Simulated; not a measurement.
# Calculated records

```cif
data_sc2sihcnof2
_symmetry_space_group_name_H-M 'P 1'
_symmetry_Int_Tables_number 1
_cell_length_a 3.1752
_cell_length_b 3.1752
_cell_length_c 28.1375
_cell_angle_alpha 90.000
_cell_angle_beta 90.000
_cell_angle_gamma 120.000
_cell_volume 245.68
loop_
_atom_site_label
_atom_site_type_symbol
_atom_site_fract_x
_atom_site_fract_y
_atom_site_fract_z
_atom_site_occupancy
H1 H 0.66667 0.33333 0.31986 1
C2 C 0.66667 0.33333 0.35906 1
Si3 Si 0.33333 0.66667 0.37824 1
F4 F 0.33333 0.66667 0.43444 1
F5 F 0.00000 0.00000 0.51773 1
Sc6 Sc 0.66667 0.33333 0.55961 1
N7 N 0.33333 0.66667 0.59705 1
Sc8 Sc 0.00000 0.00000 0.65355 1
O9 O 0.66667 0.33333 0.68014 1
_calc_subject 'Stack of F-SiC-H chair under Sc2NOF MXene, upper layer turned by 180° in a perpendicular field'
_calc_method 'plane-wave DFT, r2SCAN-D4, built-in PAW (and 2 further levels or steps)'
_calc_program 'unnamed code'
_calc_settings_of_one_run 'cutoff 500 eV, 18×18×1 k-mesh, smearing width 0.05 eV, 2 layers, stack of F-SiC-H chair under Sc2NOF MXene, upper layer turned by 180°, PAW set soft 2'
_calc_cost '10 runs, 19 min in all on 4 threads of Intel Xeon Platinum 8375C at 2.90GHz (Ice Lake), shared host (the runs of this entry)'
_calc_notes 'The program’s warnings: xc potential rough in thin density. Semilocal functionals give gaps that are too small, and excitons are not included. The MXene’s terminations sit over the metal atoms of its far layer; the site over carbon or nitrogen, which some compounds prefer, was not run.'
_calc_gap_without_field '2.12 eV'
_calc_ionisation_energy_upper_face '8.09 eV'
_calc_electron_affinity_upper_face '5.97 eV'
_calc_step_between_the_vacuum_levels '5.67 eV'
_calc_equivalent_conductor_thickness_atoms_held '7.87 Å'
_calc_equivalent_conductor_thickness_atoms_relaxed '9.11 Å'
```

[Logs are printed without paths, hosts, clocks, repeated set-up lines and the standing remarks that a program may print on its own settings, such as how far it seeks lower states.]

[Hosts, paths, dates, database ids (printed as entryN), source tags and the programs' standing remarks are cut or masked in the printed files.]

[Maps of the electrostatic potential energy from the program leave out the sawtooth potential of an applied field or a dipole correction, so their vacuum need not be flat; planar profiles and work functions include it.]
